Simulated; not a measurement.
# ZnB2S4 (built on the sites of a database entry of ZnGa2S4): phonon inputs changed

Aim: a phonon run on ZnB2S4 (built on the sites of a database entry of ZnGa2S4) at the usual settings, then tests of other inputs against it.

Method: DFT LDA, scalar-relativistic, plane waves, PAW.

The structure was built from a prototype and need not be the compound's stable phase.

## 1. Starting point

Symmetry: I-4, No. 82, tetragonal system. The conventional cell has a = 4.924 Å, b = 4.924 Å, c = 8.589 Å, α = 90.00°, β = 90.00°, γ = 90.00°. Nearest to Zn lie 4 S at 2.28 Å. Nearest to B lie 4 S at 1.92 Å. B has 4 S at 1.92 Å nearest. Nearest to S lie 2 B at 1.92 Å and 1 Zn at 2.28 Å. Farther neighbours and most contacts between anions are not listed.

## 2. Modes at Γ

The cell comes from relaxations at this level that are not shown. The zone centre comes first: it holds the modes that light can see, as far as symmetry allows. The response to a homogeneous field gives the Born charges and the dielectric tensor.

The input, input.yaml:

```yaml
crystal:
  lattice:
    - [-2.4622124214, 2.4622124214, 4.2947311432]
    - [2.4622124214, -2.4622124214, 4.2947311432]
    - [2.4622124214, 2.4622124214, -4.2947311432]
  atoms:
    - { symbol: Zn, position: [0.25, 0.75, 0.5] }
    - { symbol: B, position: [0.0, 0.0, 0.0] }
    - { symbol: B, position: [0.75, 0.25, 0.5] }
    - { symbol: S, position: [0.3800840895, 0.3179034104, 0.4684729424] }
    - { symbol: S, position: [0.6820965896, 0.1505695321, 0.0621806792] }
    - { symbol: S, position: [0.8494304679, 0.9116111471, 0.5315270576] }
    - { symbol: S, position: [0.0883888529, 0.6199159105, 0.9378193208] }
kpoints:
  mp_grid: { grid: [8, 8, 8] }
hamiltonian:
  xc: lda
scf:
  occupations: { method: fixed }
output:
  eigenvalues: true
phonons:
  method: dfpt
  dielectric: true
  rigid_motions: translations
```

Run with:

```console
$ dft run input.yaml --threads 8 --pin off --max-ram 14336MiB --backend cpu --events-out ev --progress --plain --runs-dir out
```

Numbers of over 12 decimals in the logs are rounded to 6 here.

Log:

```text
Engine: dft, x86_64-unknown-linux-gnu
Pseudopotentials: kind: paw
Pseudopotential: Zn, paw, valence charge 12, recommended cutoff 420 eV (normal), Zn.paw
Pseudopotential: B, paw, valence charge 3, recommended cutoff 420 eV (normal), B.paw
Pseudopotential: S, paw, valence charge 6, recommended cutoff 420 eV (normal), S.paw
Functional definition: SPW92
  exchange = slater_x
  correlation = pw_c
Crystal: 7 atoms, lattice volume = 104.147 Å³
Basis set: ecut = 420 eV, 2019 PW (Γ), exchange–correlation on 80×80×80 points (8 copies of the dense FFT grid, shifted against one another)
Bands: 28, of which v1, the nominal top of the filled ones, is band 21 counted from 1 (20 counted from 0)
Symmetry: 4 space group operations
k-points: 260 of 512 (irreducible under 1 space group operation, time reversal used)
Non-local potential: Zn, projectors of the file, l = 0: 2, l = 1: 2, l = 2: 3, l = 3: 1
Non-local potential: B, projectors of the file, l = 0: 2, l = 1: 2, l = 2: 1
Non-local potential: S, projectors of the file, l = 0: 2, l = 1: 2, l = 2: 2
PAW form: soft (Blöchl's): semilocal exchange-correlation on the pseudo side does not see the compensation charge
PAW frozen core: Zn, regenerated for the run's functional, and the local potential with it (the file was generated under x = pbe(κ = 0.804, μ = 0.219515), c = pbe(β = 0.066725))
PAW frozen core: B, regenerated for the run's functional, and the local potential with it (the file was generated under x = pbe(κ = 0.804, μ = 0.219515), c = pbe(β = 0.066725))
PAW frozen core: S, regenerated for the run's functional, and the local potential with it (the file was generated under x = pbe(κ = 0.804, μ = 0.219515), c = pbe(β = 0.066725))
PAW one-centre angular grid: Zn, 590 points (default); XC on 64 Gauss nodes
PAW one-centre angular grid: B, 110 points (default); XC on 64 Gauss nodes
PAW one-centre angular grid: S, 110 points (default); XC on 64 Gauss nodes
Initial density: superposition of atomic densities (neutral atoms: chi_scale 0, normalization atom), corrected by the library's trained network
Initial wavefunctions: pseudopotential atomic-orbital guess
Functional: x = slater, c = lda
SCF iter   1: F=—  HF=-7027.763886 eV  |F-HF|=—  |Δ(HF+E_count)|=         —  Δρ=5.69e-3  dr2=2.11e-2  ethr=1.77e-3  ⟨swp⟩=4.2  Hψ=30036  notcnv=0  defer=1058
preconditioner: auto → Resta (q_TF=auto, 2.345 Å⁻¹)  ε∞=5.5  [insulator: Δε(μ)=2.602 eV  Ē_g=11.093 eV  n_scr=22 (ndim 8)  ℏωp=23.6 eV  f_vac=0.000  ε∞_Penn≈5.5]
SCF iter   2: F=—  HF=-7027.759436 eV  |F-HF|=—  |Δ(HF+E_count)|=   4.45e-3  Δρ=3.05e-3  dr2=7.43e-3  ethr=5.01e-5  ⟨swp⟩=3.0  Hψ=15318  notcnv=0  defer=1299
SCF iter   3: F=—  HF=-7027.758735 eV  |F-HF|=—  |Δ(HF+E_count)|=   7.01e-4  Δρ=2.09e-3  dr2=2.51e-3  ethr=1.77e-5  ⟨swp⟩=2.4  Hψ=11731  notcnv=0  defer=1299
SCF iter   4: F=—  HF=-7027.757285 eV  |F-HF|=—  |Δ(HF+E_count)|=   1.45e-3  Δρ=3.03e-4  dr2=1.07e-4  ethr=5.96e-6  ⟨swp⟩=2.0  Hψ=12298  notcnv=0  defer=1299
SCF iter   5: F=—  HF=-7027.757290 eV  |F-HF|=—  |Δ(HF+E_count)|=   5.20e-6  Δρ=2.17e-4  dr2=6.65e-5  ethr=2.55e-7  ⟨swp⟩=2.0  Hψ=13495  notcnv=0  defer=881
SCF iter   6: F=—  HF=-7027.757270 eV  |F-HF|=—  |Δ(HF+E_count)|=   2.07e-5  Δρ=5.67e-5  dr2=4.08e-6  ethr=1.58e-7  ⟨swp⟩=2.1  Hψ=11459  notcnv=0  defer=477
SCF iter   7: F=—  HF=-7027.757269 eV  |F-HF|=—  |Δ(HF+E_count)|=   2.04e-7  Δρ=7.75e-6  dr2=4.74e-8  ethr=9.72e-9  ⟨swp⟩=2.0  Hψ=11831  notcnv=0  defer=464
SCF iter   8: F=—  HF=-7027.757269 eV  |F-HF|=—  |Δ(HF+E_count)|=   2.13e-8  Δρ=2.21e-6  dr2=6.60e-9  ethr=1.13e-10  ⟨swp⟩=2.0  Hψ=11747  notcnv=0  defer=464
SCF iter   9: F=—  HF=-7027.757269 eV  |F-HF|=—  |Δ(HF+E_count)|=  8.37e-10  Δρ=6.01e-7  dr2=4.22e-10  ethr=1.57e-11  ⟨swp⟩=2.0  Hψ=11124  notcnv=0  defer=464
SCF iter  10: F=-7027.757269 eV  HF=-7027.757269 eV  |F-HF|=9.09e-12  |Δ(HF+E_count)|=  1.00e-11  Δρ=1.95e-7  dr2=3.16e-11  ethr=1.00e-12  ⟨swp⟩=13.0  Hψ=48551  notcnv=0
SCF 1 converged in 10 iterations: F = -7027.757269 eV  dr2 = 3.16e-11
  greatest PAW one-centre occupation: 0.983 electrons in one spin orbital (limit 2), on the Zn atom at site 0 (counted from 0), in its partial waves of l = 2
NSCF: frozen V_eff on 3 k-points
DFPT response loops at Γ: preconditioner auto → none (the input reference at scf.mixing.eps_inf says where Resta's filter doesn't serve); β = 0.50; Broyden in place of MSR1
── the response to a field inside a basis, on 8×8×8 k-points: an SCF that follows is theirs, and a resumed run solves both again ──
Bands: 22, of which v1, the nominal top of the filled ones, is band 21 counted from 1 (20 counted from 0)
k-points: 76 of 512 (time reversal used)
Initial density: handed on by an earlier stage of this run
Initial wavefunctions: pseudopotential atomic-orbital guess (no wavefunctions were taken with the density)
Eigensolver: Dense (76 Hₖ)
SCF iter   1: F=—  HF=-7027.746524 eV  |F-HF|=—  |Δ(HF+E_count)|=         —  Δρ=1.48e-4  dr2=5.61e-6  ethr=1.00e-1
preconditioner: auto → Resta (q_TF=auto, 2.345 Å⁻¹)  ε∞=6.9  [insulator: Δε(μ)=2.667 eV  Ē_g=9.680 eV  n_scr=22 (ndim 8)  ℏωp=23.6 eV  f_vac=0.000  ε∞_Penn≈6.9]
SCF iter   2: F=—  HF=-7027.746526 eV  |F-HF|=—  |Δ(HF+E_count)|=   1.56e-6  Δρ=9.02e-5  dr2=2.68e-6  ethr=1.34e-8
SCF iter   3: F=—  HF=-7027.746526 eV  |F-HF|=—  |Δ(HF+E_count)|=   7.48e-7  Δρ=3.90e-5  dr2=8.00e-7  ethr=6.38e-9
SCF iter   4: F=-7027.746526 eV  HF=-7027.746526 eV  |F-HF|=1.42e-8  |Δ(HF+E_count)|=   5.62e-7  Δρ=3.52e-6  dr2=5.65e-9  ethr=1.90e-9
SCF 1 converged in 4 iterations: F = -7027.746526 eV  dr2 = 5.65e-9
DFPT response loops at Γ: mixed as the last ones told, above
SCF converged after 10 iterations
Free energy (F): -7027.757269 eV
Harris-Foulkes:  -7027.757269 eV  (|F-HF|=9.09e-12)
Internal energy: -7027.757269 eV  (E = F + TS)
E sigma→0 (E₀):  -7027.757269 eV
Fermi energy:    6.819035 eV
--- Per-component energies (eV) ---
  E_band       = 32.918430
  E_kinetic    = 662.668795
  E_local      = -2476.073942  (includes V_loc(G=0)·N_el)
  E_nonlocal   = 757.689822
  E_hartree    = 998.558933
  E_xc         = -587.156737
  E_vxc        = -484.023164  (∫ρ·V_xc dr)
  E_paw        = -4175.604264  (= ΣΔE_a)
  E_vpaw       = -424.460790  (= ΣTr[D̂ρ^β])
  E_aug_tail   = -0.000367  (compensation charges beyond the density's cutoff)
  E_ewald      = -2210.101110
  E_core_change = 2.261600  (= ΣΔE_core)
  E_smearing   = -0.000000  (= −TS)
  E_closure    = 0.000000  (closes the sum)
  Σ components = -7027.757269   (vs F -7027.757269, Δ=0.00e0)
--- Band table (eV; the first three rows and the last of 260) ---
  k-point 0: bands = [... 17 lower, 4.5229, 6.7582, 6.8190, 6.8190, 9.4510, 10.0023, 11.6080, 11.6080, ... 3 higher]
  k-point 1: bands = [... 17 lower, 4.7283, 6.1681, 6.4956, 6.7367, 9.6443, 10.7085, 11.6527, 11.6844, ... 3 higher]
  k-point 2: bands = [... 17 lower, 5.0192, 5.6613, 5.8862, 6.4900, 10.0998, 11.5170, 11.7348, 12.1733, ... 3 higher]
  k-point 259: bands = [... 17 lower, 4.5836, 5.0327, 6.1262, 6.1262, 9.9842, 10.2269, 10.3494, 10.3494, ... 3 higher]
--- Phonons (Γ-DFPT): 9 representative perturbations + reference, on 260 of 512 k-points (Σ response iterations 32) ---
  k mesh reduced under 1 symmetry operation, with k and −k counted as one. Each operation leaves every solved perturbation unchanged. A smaller set is not considered because the run solves the response to a homogeneous field
  ASR residual: 1.524e-4 → 0.000e0 eV/Å²; symmetrization residual: 3.004e-5 eV/Å²
  ASR residual per site (eV/Å²): 1.52e-4 2.23e-5 2.06e-5 2.01e-5 2.01e-5 2.01e-5 2.01e-5
  Γ frequencies (cm⁻¹): 0.00 0.00 0.00 149.24 149.24 164.77 282.47 282.47 290.88 329.01 356.02 356.02 378.61 419.57 438.30 595.29 630.81 630.81 678.69 693.40 693.40
  ε∞ (high-frequency dielectric tensor):
        6.983408    -0.000000    -0.000000
       -0.000000     6.983408    -0.000000
       -0.000000    -0.000000     6.786918
  ε⁰ (static dielectric tensor: ions relaxed, cell fixed):
        8.686371    -0.000000    -0.000000
       -0.000000     8.686371     0.000000
       -0.000000     0.000000     8.320298
  ε⁰ − ε∞ (ionic part):
        1.702963    -0.000000    -0.000000
       -0.000000     1.702963     0.000000
       -0.000000     0.000000     1.533380
  softest optical mode at Γ: 149.24 cm⁻¹; the repairs (sum rule, projections) moved no ω² at Γ by more than (4.08 cm⁻¹)²
  Born effective charges Z* (e; rows j = field, columns β = displacement):
    site 0:
         2.06091   -0.08284    0.00000
         0.08284    2.06091    0.00000
         0.00000    0.00000    1.65234
    site 1:
         1.56690   -0.08946    0.00000
         0.08946    1.56690    0.00000
        -0.00000    0.00000    1.68732
    site 2:
         1.53977    0.27667   -0.00000
        -0.27667    1.53977    0.00000
         0.00000   -0.00000    1.61644
    site 3:
        -1.11146    0.19321   -0.14750
         0.24540   -1.47233   -0.32452
        -0.25529   -0.23250   -1.23903
    site 4:
        -1.47233   -0.24540    0.32452
        -0.19321   -1.11146   -0.14750
         0.23250   -0.25529   -1.23903
    site 5:
        -1.11146    0.19321    0.14750
         0.24540   -1.47233    0.32452
         0.25529    0.23250   -1.23903
    site 6:
        -1.47233   -0.24540   -0.32452
        -0.19321   -1.11146    0.14750
        -0.23250    0.25529   -1.23903
  Z* charge neutrality: 1.994e-3 e pre-enforcement
  solved inside a basis spanned on kpoints, on 8×8×8 k-points, its susceptibility summed on 10×10×12: ε∞ is read to err by 2.0e-2, Z* by 1.4e-2 e (field_mesh: kpoints solves on kpoints); Z* is corrected for what the basis lacks
  optical modes at Γ without the LO–TO term, one row a degenerate level:
      ω (cm⁻¹)  modes    IR ((D/Å)²/amu)
        149.24      2             1.5300
        164.77      1             0.5598
        282.47      2             2.0486
        290.88      1             0.0000
        329.01      1             0.5501
        356.02      2             0.9639
        378.61      1             0.0000
        419.57      1             1.6794
        438.30      1             0.0000
        595.29      1            12.2329
[...]
optical modes at Γ + LO–TO along q̂ = [1.0000, 0.0000, 0.0000]:
      ω (cm⁻¹)  modes    IR ((D/Å)²/amu)
[...]
optical modes at Γ + LO–TO along q̂ = [0.0000, 1.0000, 0.0000]:
      ω (cm⁻¹)  modes    IR ((D/Å)²/amu)
[...]
optical modes at Γ + LO–TO along q̂ = [0.0000, 0.0000, 1.0000]:
      ω (cm⁻¹)  modes    IR ((D/Å)²/amu)
[...]
169.04      1             0.3983
        282.47      2             2.0486
        290.88      1             0.0000
        331.06      1             0.3646
        356.02      2             0.9639
        378.61      1             0.0000
        424.56      1             1.1531
        438.30      1             0.0000
        623.73      1            10.2739
        630.81      2             5.1403
        686.59      1             5.1884
        693.40      2            24.7224
```

The job ended after 96 s (8 threads of Intel Xeon 6975P-C (Granite Rapids), shared host; peak memory 3.4 GiB; 11 min of CPU time).

Numbers from this step:

| Quantity | Value |
| --- | --- |
| gap on the k-mesh | 2.632 eV |
| volume per atom | 14.88 Å³ |
| sum-rule residual before enforcement | 1.52e-4 eV/Å² |
| miss of the charge sum rule | 0.001994 e |
| estimated error of the dielectric tensor | 0.02012 |
| estimated error of the Born charges | 0.01373 e |
| point group | -4 |
| highest optical mode at the zone centre (no LO-TO term) | 693.4 cm⁻¹ |
| lowest optical zone-centre mode | 149.2 cm⁻¹ |
| mean high-frequency dielectric constant | 6.918 |
| largest Born charge (third of the trace) | 1.925 e |
| mean static dielectric constant | 8.564 |
| top of the zone-centre spectrum with the field | 721.1 cm⁻¹ |

Without the LO-TO term. Patterns of degenerate modes are one choice out of their space. Modes at Γ, with each element's share of the kinetic energy:

| mode | frequency (cm⁻¹) | symmetry | Zn % | B % | S % |
| --- | --- | --- | --- | --- | --- |
| 1 | 0.0 | acoustic | 30 | 10 | 60 |
| 2 | 0.0 | acoustic | 30 | 10 | 60 |
| 3 | 0.0 | acoustic | 30 | 10 | 60 |
| 4 | 149.2 | E | 42 | 4 | 54 |
| 5 | 149.2 | E | 42 | 4 | 54 |
| 6 | 164.8 | B | 63 | 9 | 28 |
| 7 | 282.5 | E | 18 | 7 | 76 |
| 8 | 282.5 | E | 18 | 7 | 76 |
| 9 | 290.9 | A | 0 | 0 | 100 |
| 10 | 329.0 | B | 0 | 8 | 92 |
| 11 | 356.0 | E | 10 | 10 | 80 |
| 12 | 356.0 | E | 10 | 10 | 80 |
| 13 | 378.6 | A | 0 | 0 | 100 |
| 14 | 419.6 | B | 6 | 4 | 90 |
| 15 | 438.3 | A | 0 | 0 | 100 |
| 16 | 595.3 | B | 0 | 79 | 21 |
| 17 | 630.8 | E | 0 | 84 | 16 |
| 18 | 630.8 | E | 0 | 84 | 16 |
| 19 | 678.7 | B | 0 | 90 | 10 |
| 20 | 693.4 | E | 0 | 85 | 15 |
| 21 | 693.4 | E | 0 | 85 | 15 |

Displacements in mode 5 (149.2 cm⁻¹), the largest set to 1:
```
Zn1  1.00 -0.72  0.00
B2  -0.63  0.62  0.00
B3  -0.14  0.39  0.00
S4  -0.24 -0.31  0.77
S5  -0.65  0.87 -0.18
S6  -0.24 -0.31 -0.77
S7  -0.65  0.87  0.18
```

Displacements in mode 10 (329.0 cm⁻¹), the largest set to 1:
```
Zn1  0.00  0.00  0.10
B2   0.00  0.00  1.00
B3   0.00  0.00  0.39
S4   0.55  0.90 -0.17
S5  -0.90  0.55 -0.17
S6  -0.55 -0.90 -0.17
S7   0.90 -0.55 -0.17
```

Before it was imposed, the acoustic sum rule was missed by 1.5e-4 eV/Å² and the charge sum rule by 0.0020 e. Small misses are needed for a sound result but don't prove that mesh and cutoff are converged. The lowest optical mode is real, 149 cm⁻¹.

(Part 1 of 3 ends here.)

[Logs are printed without paths, hosts, clocks, repeated set-up lines and the standing remarks that a program may print on its own settings, such as how far it seeks lower states.]

[Hosts, paths, dates, database ids (printed as entryN), source tags and the programs' standing remarks are cut or masked in the printed files.]
